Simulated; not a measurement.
## Hybrid functionals on random alloy of the monolayer 2H MoS2-MoSe2 line, x = 0.12 (75 atoms)

What does exact exchange change in random alloy of the monolayer 2H MoS2-MoSe2 line, x = 0.12 (75 atoms)?

Main program and level: unnamed code; Kohn-Sham DFT, PBE, PAW (set soft_2), plane waves.

## Step 1: Starting point

The cell holds 75 atoms: 25 Mo, 44 S and 6 Se. Cell: a = 15.988 Å, b = 15.987 Å, c = 18.500 Å, α = 90.0°, β = 90.0°, γ = 120.0°. It derives from MoS2 (monolayer 2H MoS2-MoSe2) and MoSe2, repeated 5×5×1. Monolayer 2H MoS2-MoSe2: 75 atoms, 6 of 50 S sites given to Se at random, cell and internal coordinates interpolated linearly between the end members (Vegard's rule); not relaxed, displaced by a Gaussian of 0.02 Å. Lattice constants are starting values near those of PBE. Vacuum lies along c.

Limits known from the start: The host structure and its lattice constant were typed by rule, without a check against the phase diagram. Only the Γ point is sampled, in a cell whose shortest periodic width is 14 Å.

## Step 2: Plane-wave single point

This run is the reference for what follows, at a cutoff of 420 eV.

Input file input.yaml:

```yaml
crystal:
  lattice:
    - [15.9875, 0.0, 0.0]
    - [-7.99375, 13.84558, 0.0]
    - [0.0, 0.0, 18.5]
  atoms:
    - { symbol: Mo, position: [0.00159, 0.99912, 0.49943] }
    - { symbol: S, position: [0.13262, 0.06792, 0.58282] }
    - { symbol: S, position: [0.13497, 0.06557, 0.41504] }
    - { symbol: Mo, position: [0.00074, 0.20211, 0.49777] }
    - { symbol: S, position: [0.13265, 0.26611, 0.58653] }
    - { symbol: Se, position: [0.13183, 0.26642, 0.41375] }
    - { symbol: Mo, position: [0.00047, 0.40084, 0.49881] }
    - { symbol: S, position: [0.13542, 0.46797, 0.58585] }
    - { symbol: Se, position: [0.13397, 0.46568, 0.41456] }
    - { symbol: Mo, position: [0.99864, 0.59961, 0.50057] }
    - { symbol: S, position: [0.13218, 0.66609, 0.58456] }
    - { symbol: S, position: [0.13179, 0.6657, 0.41468] }
    - { symbol: Mo, position: [0.99877, 0.80034, 0.50179] }
    - { symbol: S, position: [0.13412, 0.86639, 0.58434] }
    - { symbol: S, position: [0.13362, 0.86911, 0.41475] }
    - { symbol: Mo, position: [0.19934, 0.00028, 0.50227] }
    - { symbol: S, position: [0.33393, 0.06756, 0.58563] }
    - { symbol: S, position: [0.33207, 0.06502, 0.41432] }
    - { symbol: Mo, position: [0.20016, 0.20085, 0.50091] }
    - { symbol: Se, position: [0.3347, 0.26708, 0.58626] }
    - { symbol: Se, position: [0.33329, 0.26848, 0.41525] }
    - { symbol: Mo, position: [0.19998, 0.40071, 0.49992] }
    - { symbol: S, position: [0.33585, 0.46886, 0.58767] }
    - { symbol: Se, position: [0.33054, 0.46458, 0.41415] }
    - { symbol: Mo, position: [0.20083, 0.60127, 0.50034] }
    - { symbol: S, position: [0.33058, 0.66622, 0.5862] }
    - { symbol: S, position: [0.33417, 0.66777, 0.41446] }
    - { symbol: Mo, position: [0.19988, 0.80027, 0.50044] }
    - { symbol: S, position: [0.33367, 0.86684, 0.58458] }
    - { symbol: Se, position: [0.33389, 0.86684, 0.41592] }
    - { symbol: Mo, position: [0.40163, 0.00027, 0.49959] }
    - { symbol: S, position: [0.53284, 0.06728, 0.58539] }
    - { symbol: S, position: [0.53293, 0.06673, 0.41403] }
    - { symbol: Mo, position: [0.40055, 0.19935, 0.50132] }
    - { symbol: S, position: [0.53427, 0.26752, 0.58412] }
    - { symbol: S, position: [0.53408, 0.26774, 0.41366] }
    - { symbol: Mo, position: [0.39969, 0.40005, 0.49852] }
    - { symbol: S, position: [0.53434, 0.46789, 0.58437] }
    - { symbol: S, position: [0.53282, 0.46477, 0.41465] }
    - { symbol: Mo, position: [0.39879, 0.60162, 0.50044] }
    - { symbol: S, position: [0.53274, 0.66555, 0.58668] }
    - { symbol: S, position: [0.53445, 0.66398, 0.41603] }
    - { symbol: Mo, position: [0.40228, 0.80049, 0.4987] }
    - { symbol: S, position: [0.53428, 0.86641, 0.58465] }
    - { symbol: S, position: [0.53219, 0.86746, 0.41555] }
    - { symbol: Mo, position: [0.5996, 0.00075, 0.49876] }
    - { symbol: S, position: [0.73437, 0.06673, 0.5851] }
    - { symbol: S, position: [0.73383, 0.06792, 0.41551] }
    - { symbol: Mo, position: [0.60076, 0.2002, 0.50008] }
    - { symbol: S, position: [0.73427, 0.267, 0.58604] }
    - { symbol: S, position: [0.73119, 0.26315, 0.41582] }
    - { symbol: Mo, position: [0.60305, 0.40064, 0.49989] }
    - { symbol: S, position: [0.73308, 0.46649, 0.58532] }
    - { symbol: S, position: [0.73156, 0.46592, 0.41362] }
    - { symbol: Mo, position: [0.6001, 0.59957, 0.50054] }
    - { symbol: S, position: [0.73383, 0.66809, 0.58553] }
    - { symbol: S, position: [0.7347, 0.66393, 0.414] }
    - { symbol: Mo, position: [0.60295, 0.80365, 0.49973] }
    - { symbol: S, position: [0.73322, 0.86634, 0.58674] }
    - { symbol: S, position: [0.73347, 0.86765, 0.41435] }
    - { symbol: Mo, position: [0.79863, 0.00045, 0.50054] }
    - { symbol: S, position: [0.93487, 0.06651, 0.58464] }
    - { symbol: S, position: [0.93421, 0.06701, 0.415] }
    - { symbol: Mo, position: [0.80075, 0.20168, 0.5004] }
    - { symbol: S, position: [0.93652, 0.26827, 0.58602] }
    - { symbol: S, position: [0.93173, 0.26754, 0.41515] }
    - { symbol: Mo, position: [0.80177, 0.40151, 0.49957] }
    - { symbol: S, position: [0.93396, 0.46585, 0.58742] }
    - { symbol: S, position: [0.9304, 0.46412, 0.41291] }
    - { symbol: Mo, position: [0.79808, 0.59838, 0.50211] }
    - { symbol: S, position: [0.93196, 0.66473, 0.58651] }
    - { symbol: S, position: [0.93171, 0.66488, 0.41564] }
    - { symbol: Mo, position: [0.80047, 0.79937, 0.50152] }
    - { symbol: S, position: [0.93466, 0.869, 0.58585] }
    - { symbol: S, position: [0.93536, 0.86682, 0.41338] }
kpoints:
  mp_grid: { grid: [1, 1, 1] }
hamiltonian:
  xc: pbe
scf:
  occupations: { method: fixed }
output:
  forces: true
  populations: true
  dos:
    method: { smearing: { sigma: 0.08 } }
    de: 0.1
    projected: { site_lists: { Mo: [Mo], S: [S], Se: [Se] } }
  eigenvalues: true
  write_density: true
  write_potential: true
  volumetric_format: npy
```

On the command line:

```console
dft run input.yaml --threads 8 --pin off --max-ram 15872MiB --backend cpu --events-out ev --progress --plain --runs-dir out
```

Numbers of over 12 decimals in the logs are rounded to 6 here.

The program printed:

```text
Engine: dft, aarch64-unknown-linux-gnu
Pseudopotentials: kind: paw
Pseudopotential: Mo, paw, valence charge 14, recommended cutoff 420 eV (normal), Mo.paw
Pseudopotential: S, paw, valence charge 6, recommended cutoff 420 eV (normal), S.paw
Pseudopotential: Se, paw, valence charge 16, recommended cutoff 420 eV (normal), Se.paw
[... 5 lines on functional and potentials left out ...]
Crystal: 75 atoms, lattice volume = 4095.090 Å³
Basis set: ecut = 420 eV, 80065 PW (Γ), exchange–correlation on 216×216×250 points (8 copies of the dense FFT grid, shifted against one another)
Bands: 430, of which v1, the nominal top of the filled ones, is band 355 counted from 1 (354 counted from 0)
Symmetry: 1 space group operations
Space group: P1 (ITA 1), of the structure as read, at distance tolerance 1.6e-4 Å
k-points: 1
[... 7 lines on functional and potentials left out ...]
Initial density: superposition of atomic densities (neutral atoms: chi_scale 0, normalization atom), corrected by the library's trained network
Initial wavefunctions: pseudopotential atomic-orbital guess
Functional: x = pbe(κ = 0.804, μ = 0.219515), c = pbe(β = 0.066725)
SCF iter   1: F=—  HF=-196468.370043 eV  |F-HF|=—  |Δ(HF+E_count)|=         —  Δρ=3.10e-3  dr2=1.44e-1  ethr=1.77e-3  ⟨swp⟩=6.0  Hψ=1595  notcnv=0  defer=57
preconditioner: auto → Resta (q_TF=auto, 2.037 Å⁻¹)  ε∞=3.6  [insulator: Δε(μ)=1.928 eV  Ē_g=7.582 eV  n_scr=562 (ndim 8)  ℏωp=12.3 eV  f_vac=0.639  ε∞_Penn≈3.6  vacuum switching on, ρ_ref=4.2e-3 e/Å³]
SCF iter   2: F=—  HF=-196468.509478 eV  |F-HF|=—  |Δ(HF+E_count)|=   1.39e-1  Δρ=1.78e-3  dr2=5.95e-2  ethr=2.02e-5  ⟨swp⟩=3.0  Hψ=1024  notcnv=0  defer=73
SCF iter   3: F=—  HF=-196468.574142 eV  |F-HF|=—  |Δ(HF+E_count)|=   6.47e-2  Δρ=1.10e-3  dr2=9.94e-2  ethr=8.38e-6  ⟨swp⟩=4.0  Hψ=560  notcnv=0  defer=73
SCF iter   4: F=—  HF=-196468.580581 eV  |F-HF|=—  |Δ(HF+E_count)|=   6.44e-3  Δρ=3.73e-4  dr2=1.96e-2  ethr=8.38e-6  ⟨swp⟩=4.0  Hψ=560  notcnv=0  defer=73
SCF iter   5: F=—  HF=-196468.579095 eV  |F-HF|=—  |Δ(HF+E_count)|=   1.49e-3  Δρ=7.58e-5  dr2=3.48e-4  ethr=2.77e-6  ⟨swp⟩=2.0  Hψ=493  notcnv=0  defer=73
SCF iter   6: F=—  HF=-196468.579189 eV  |F-HF|=—  |Δ(HF+E_count)|=   9.37e-5  Δρ=4.22e-5  dr2=1.57e-4  ethr=4.91e-8  ⟨swp⟩=3.0  Hψ=610  notcnv=0  defer=72
SCF iter   7: F=—  HF=-196468.579228 eV  |F-HF|=—  |Δ(HF+E_count)|=   3.91e-5  Δρ=3.52e-5  dr2=1.59e-4  ethr=2.21e-8  ⟨swp⟩=2.0  Hψ=554  notcnv=0  defer=69
SCF iter   8: F=—  HF=-196468.579236 eV  |F-HF|=—  |Δ(HF+E_count)|=   8.36e-6  Δρ=1.41e-5  dr2=1.99e-5  ethr=2.21e-8  ⟨swp⟩=2.0  Hψ=539  notcnv=0  defer=53
SCF iter   9: F=—  HF=-196468.580274 eV  |F-HF|=—  |Δ(HF+E_count)|=   1.04e-3  Δρ=6.41e-6  dr2=2.76e-6  ethr=2.80e-9  ⟨swp⟩=2.0  Hψ=537  notcnv=0  defer=51
SCF iter  10: F=—  HF=-196468.580274 eV  |F-HF|=—  |Δ(HF+E_count)|=   4.33e-7  Δρ=5.19e-6  dr2=2.89e-6  ethr=3.89e-10  ⟨swp⟩=2.0  Hψ=554  notcnv=0  defer=51
SCF iter  11: F=—  HF=-196468.580274 eV  |F-HF|=—  |Δ(HF+E_count)|=   1.84e-7  Δρ=2.04e-6  dr2=3.22e-7  ethr=3.89e-10  ⟨swp⟩=2.0  Hψ=540  notcnv=0  defer=51
SCF iter  12: F=-196468.580275 eV  HF=-196468.580275 eV  |F-HF|=2.83e-7  |Δ(HF+E_count)|=   3.57e-7  Δρ=1.04e-6  dr2=4.38e-8  ethr=1.41e-11  ⟨swp⟩=19.0  Hψ=3732  notcnv=0
SCF 1 converged in 12 iterations: F = -196468.580275 eV  dr2 = 4.38e-8
  greatest PAW one-centre occupation: 1.000 electrons in one spin orbital (limit 2), on the Se atom at site 8 (counted from 0), in its partial waves of l = 2
SCF converged after 12 iterations
Free energy (F): -196468.580275 eV
Harris-Foulkes:  -196468.580275 eV  (|F-HF|=2.83e-7)
Internal energy: -196468.580275 eV  (E = F + TS)
E sigma→0 (E₀):  -196468.580275 eV
Fermi energy:    -0.481446 eV
--- Per-component energies (eV) ---
  E_band       = -13673.422337
  E_kinetic    = 16440.599563
  E_local      = -426338.263042  (includes V_loc(G=0)·N_el)
  E_nonlocal   = 1234.076729
  E_hartree    = 203825.045766
  E_xc         = -9493.377269
  E_vxc        = -10172.803852  (∫ρ·V_xc dr)
  E_paw        = -117902.313074  (= ΣΔE_a)
  E_vpaw       = -2487.049605  (= ΣTr[D̂ρ^β])
  E_aug_tail   = -0.002457  (compensation charges beyond the density's cutoff)
  E_ewald      = 135765.653510
  E_smearing   = -0.000000  (= −TS)
  E_closure    = -0.000000  (closes the sum)
  Σ components = -196468.580275   (vs F -196468.580275, Δ=0.00e0)
--- Forces (eV/Å), atoms counted from 1 ---
  atom   1  Mo    -0.66142092     0.16985387    -0.28960291
  atom   2  S      0.11315030    -0.16558470     0.64548027
  atom   3  S     -0.13057635     0.19369455     0.27257151
  atom   4  Mo    -0.86627906    -1.04908534     2.05394343
  atom   5  S     -0.14069992     0.16455801    -0.63190308
  atom   6  Se     0.43309902     0.13938901    -2.43945669
  atom   7  Mo    -0.93354901    -0.39622397     1.62856634
  atom   8  S     -0.31914221    -0.03482404    -0.52478164
  atom   9  Se    -0.31241501     0.53985782    -2.54750151
  atom  10  Mo     0.21433732    -0.43924022    -0.18881831
  atom  11  S      0.01201544     0.07468574    -0.13300367
  atom  12  S     -0.03790585     0.16083734     0.41024358
  atom  13  Mo     0.44252754    -0.26831388    -0.68486683
  atom  14  S     -0.22965971     0.00716930     0.25757474
[...]
atom  74  S     -0.03847232    -0.23799987    -0.17221585
  atom  75  S     -0.27537072    -0.21196715     0.77801565
  max |Σ_I F_I| component: 7.23e-5 eV/Å
--- Band table (eV) ---
  k-point 0: bands = ["-61.3410", "-61.3327", "-61.3320", "-61.3289", [... 414 levels ...], "2.7234", "2.7878", "2.7920", "2.8124", "2.8201", "2.8523", "2.8655", "2.9893", "3.0500", "3.0576", "3.0875", "3.1257"]
--- Löwdin populations: 75 sites ---
  site symbol       q [e]
     0     Mo     13.6540
     1      S      6.0527
     2      S      6.0896
[...]
74      S      6.0837
  spilling = 0.006929 (of n_electrons = 710.000000)
```

Elapsed: 36 s, on 8 threads of Arm Neoverse V2, shared host; peak memory 5 GiB.

Numbers from this run:

| Quantity | Value |
| --- | --- |
| free energy | -196468.5803 eV |
| free energy per atom | -2619.5811 eV/atom |
| SCF cycles | 12 |
| r.m.s. force component | 0.6992 eV/Å |
| longest force | 3.382 eV/Å |
| Fermi energy | -0.4814 eV |
| gap (highest filled to lowest empty level) | 1.93 eV |
| potential in mid-vacuum, over the Fermi level | 5.906 eV |
| potential 4.5 Å over the upper face | 5.93 eV |
| potential 4.5 Å under the lower face | 5.882 eV |
| spilling of the projection | 0.006929 |

The r.m.s. force component of 0.70 eV/Å sets the scale for the differences below.

## Step 3: Functional HSE06

HSE06 mixes in a quarter of exact exchange at short range, which counters self-interaction, at a higher cost.

This step: Kohn-Sham DFT, HSE06, PAW (set soft_2), plane waves.

input.yaml: that of step 2 with these lines changed.

```diff
@@ -10,3 +10,3 @@
 hamiltonian:
-  xc: pbe
+  xc: hse06
 scf:
@@ -21,4 +21 @@
   eigenvalues: true
-  write_density: true
-  write_potential: true
-  volumetric_format: npy
```

The program printed:

```text
[...]
davidson cushion auto → on  (no smearing: the cushion is to keep the highest requested band from converging to the state above it; pin scf.eigensolver.cushion to override)
Crystal: 75 atoms, lattice volume = 4095.090 Å³
Basis set: ecut = 420 eV, 80065 PW (Γ), exchange–correlation on 216×216×250 points (8 copies of the dense FFT grid, shifted against one another)
Bands: 430, of which v1, the nominal top of the filled ones, is band 355 counted from 1 (354 counted from 0)
Symmetry: 1 space group operations
[...]
k-points: 1
[...]
SCF iter   1: F=—  HF=-196468.306091 eV  |F-HF|=—  |Δ(HF+E_count)|=         —  Δρ=3.21e-3  dr2=1.64e-1  ethr=1.77e-3  ⟨swp⟩=10.0  Hψ=1888  notcnv=0
[...]
SCF iter   7: F=—  HF=-196468.557038 eV  |F-HF|=—  |Δ(HF+E_count)|=   5.51e-4  Δρ=1.32e-4  dr2=8.00e-4  ethr=1.89e-7  ⟨swp⟩=3.0  Hψ=1023  notcnv=0
SCF iter   8: F=-196468.557028 eV  HF=-196468.557132 eV  |F-HF|=1.04e-4  |Δ(HF+E_count)|=   9.35e-5  Δρ=8.04e-5  dr2=2.64e-4  ethr=1.13e-7  ⟨swp⟩=3.0  Hψ=989  notcnv=0
SCF 1 stopped early in 8 iterations: F = -196468.557028 eV  dr2 = 2.64e-4
[...]
Exchange kernel: α = 0.2500, screened, ω = 0.2079 Å⁻¹, Wigner–Seitz truncation, v(0) = 1034.6947 eV·Å³, q-mesh 1×1×1, nearest image of the exchange supercell L = 15.99 Å, pair-density grid 72×72×80, without the augmentation charges, whose exchange is taken in its separable form (sized by the pseudopotential files, 96×96×125 at the most)
Frozen-core exchange: fock
SCF iter   1: F=—  HF=-196549.653178 eV  |F-HF|=—  |Δ(HF+E_count)|=         —  Δρ=6.69e-3  dr2=3.80e0  ethr=3.71e-7  ⟨swp⟩=8.0  Hψ=2431  notcnv=0
[...]
SCF iter  10: F=—  HF=-196549.092894 eV  |F-HF|=—  |Δ(HF+E_count)|=   7.05e-4  Δρ=8.73e-5  dr2=8.00e-4  ethr=2.11e-8  ⟨swp⟩=4.0  Hψ=1286  notcnv=0
SCF iter  11: F=-196549.092756 eV  HF=-196549.092795 eV  |F-HF|=3.85e-5  |Δ(HF+E_count)|=   9.88e-5  Δρ=3.13e-5  dr2=6.92e-5  ethr=2.11e-8  ⟨swp⟩=4.0  Hψ=1169  notcnv=0
SCF 2 stopped early in 11 iterations: F = -196549.092756 eV  dr2 = 6.92e-5
  Residual-converged pass: ⟨swp⟩=4.0  Hψ=1452  notcnv=0  max |occ|·‖R‖ = 5.8e-6 eV (tolerance 6.7e-6 eV)  dr2=6.95e-5  dr2_onsite=1.94e-6  max |Δocc| = 0.0e0
hybrid outer 1: dexx = +2.728e-1 eV, tail = 3.92e-4 eV
[...]
Frozen-core exchange: fock
SCF iter   1: F=—  HF=-196549.093435 eV  |F-HF|=—  |Δ(HF+E_count)|=         —  Δρ=2.81e-5  dr2=4.30e-5  ethr=2.76e-7  ⟨swp⟩=3.0  Hψ=957  notcnv=0
[...]
SCF iter   9: F=—  HF=-196549.093439 eV  |F-HF|=—  |Δ(HF+E_count)|=   2.25e-8  Δρ=5.23e-7  dr2=3.80e-8  ethr=2.38e-11  ⟨swp⟩=3.0  Hψ=1017  notcnv=0
SCF iter  10: F=-196549.093439 eV  HF=-196549.093439 eV  |F-HF|=2.27e-9  |Δ(HF+E_count)|=   3.14e-9  Δρ=3.56e-7  dr2=7.28e-9  ethr=1.38e-11 (applied; sched 4.41e-12)  ⟨swp⟩=2.0  Hψ=946  notcnv=0
SCF 3 converged in 10 iterations: F = -196549.093439 eV  dr2 = 7.28e-9
[...]
hybrid outer 2: dexx = +7.815e-6 eV, tail = 9.91e-8 eV, Δε = 2.20e-3 eV (about 4.68e-5 eV left of the loop's levels), ΔF = 9.29e-3 eV/Å (tail 9.27e-4)
hybrid SCF converged: 2 outer / 21 inner (+8 warm-up), last move |dexx| = 7.82e-6 eV, tail = 9.91e-8 eV
Stability not checked: this state was not tested for a lower state beside it, because the functional holds exact exchange (a hybrid, or Hartree-Fock), whose exchange loop this test does not read (fock_operator; see scf.lower_state_search)
Free energy (F): -196549.093440 eV
Frozen-core exchange: fock
[...]
Internal energy: -196549.093440 eV  (E = F + TS)
E sigma→0 (E₀):  -196549.093440 eV
Fermi energy:    -0.947511 eV
[...]
Σ components = -196549.093440   (vs F -196549.093440, Δ=5.82e-11)
--- Forces (eV/Å), atoms counted from 1 ---
  atom   1  Mo    -0.67726319     0.18529081    -0.28192794
  atom   2  S      0.12875018    -0.19452938     0.15180135
  atom   3  S     -0.14171972     0.19167403     0.81325174
  atom   4  Mo    -0.85702017    -1.06682461     2.12788554
[...]
atom  75  S     -0.27717132    -0.21261066     1.34855203
  max |Σ_I F_I| component: 1.12e-4 eV/Å
--- Band table (eV) ---
[...]
--- Löwdin populations: 75 sites ---
  site symbol       q [e]
     0     Mo     13.5976
     1      S      6.0707
     2      S      6.1087
[...]
74      S      6.1026
  spilling = 0.007563 (of n_electrons = 710.000000)
```

Wall time 9.6 min (8 threads); peak memory 12 GiB.

Forces differ from the reference by 254 meV/Å r.m.s., 36 % of their size; the gap by +0.61 eV. It took 9.6 min and 29 cycles; the reference's time can't be set against it, since the two runs asked for unlike analyses.

Numbers from this run:

- free energy: -196549.0934 eV
- free energy per atom: -2620.6546 eV/atom
- SCF cycles: 29
- r.m.s. force component: 0.7568 eV/Å
- longest force: 3.406 eV/Å
- Fermi energy: -0.9475 eV
- gap (highest filled to lowest empty level): 2.544 eV
- spilling of the projection: 0.007563

Length of the force by element:

```csv
element,coordination,atoms,mean length of the force (eV/Å),spread,least,most
Mo,all,25,1.31,0.756,0.350,3.41
S,all,44,0.965,0.306,0.278,1.53
Se,all,6,2.08,0.205,1.74,2.36
```

Löwdin charges by element (they lack the spilled electrons, 0.072 e an atom on average):

```
element  coordination  atoms  mean charge (e)  spread   least     most
     Mo           all     25            0.379  0.0364   0.291    0.412
      S           all     44           -0.100   0.013  -0.128  -0.0707
     Se           all      6           0.0515  0.0131  0.0345   0.0732
```

Charge against the make-up of the first shell:

```csv
Se neighbours of Mo,atoms,mean charge (e)
0,14,0.405
1,7,0.369
2,1,0.338
3,3,0.296
```

States in the cell by windows of 1 eV, zero at the Fermi level; the larger projections on atomic orbitals stand beside the total:

| from (eV) | to (eV) | total | S p | Mo d | Se p | S s |
| --- | --- | --- | --- | --- | --- | --- |
| -14 | -13 | 72.1 | 1.4 | 9.2 | 0.2 | 54.5 |
| -13 | -7 | 0.0 | 0.0 | 0.0 | 0.0 | 0.0 |
| -7 | -6 | 13.9 | 6.8 | 3.8 | 1.7 | 0.5 |
| -6 | -5 | 55.3 | 30.7 | 16.7 | 4.1 | 1.0 |
| -5 | -4 | 55.4 | 30.6 | 15.1 | 3.6 | 3.1 |
| -4 | -3 | 64.5 | 36.5 | 20.4 | 4.3 | 1.3 |
| -3 | -2 | 66.7 | 37.9 | 22.1 | 4.0 | 1.1 |
| -2 | -1 | 46.1 | 32.6 | 7.1 | 4.7 | 0.5 |
| -1 | 0 | 47.3 | 10.9 | 32.3 | 1.9 | 0.5 |
| 0 | 1 | 0.9 | 0.3 | 0.5 | 0.0 | 0.0 |
| 1 | 2 | 0.0 | 0.0 | 0.0 | 0.0 | 0.0 |
| 2 | 3 | 47.4 | 12.6 | 31.1 | 1.3 | 0.4 |
| 3 | 4 | 78.9 | 23.3 | 46.4 | 3.2 | 1.9 |

The curve was stored every 0.100 eV, coarse against its broadening of 0.08 eV, so these counts are rough.

With fixed occupations the program's Fermi level is the highest filled level; weight inside the gap is the broadening of levels at its edges.

Between -26 and -14 eV lie 28 more states.

The stored curve holds about 450 of the 710 electrons; the rest, give or take the few that broadening carries across the Fermi level, lie in deeper levels below its range.

The levels nearest the highest filled one (over half full), pooled over k-points and spins:

```
level less the highest filled one (eV)  occupation
                                -0.215           2
                                -0.185           2
                                -0.161           2
                                -0.152           2
                                -0.118           2
                                     0           2
                                  2.54           0
                                  2.55           0
                                  2.57           0
                                  2.58           0
                                  2.59           0
                                  2.61           0
```

(Continued in part 2 of 2.)

[Logs are printed without paths, hosts, clocks, repeated set-up lines and the standing remarks that a program may print on its own settings, such as how far it seeks lower states.]

[Hosts, paths, dates, database ids (printed as entryN), source tags and the programs' standing remarks are cut or masked in the printed files.]
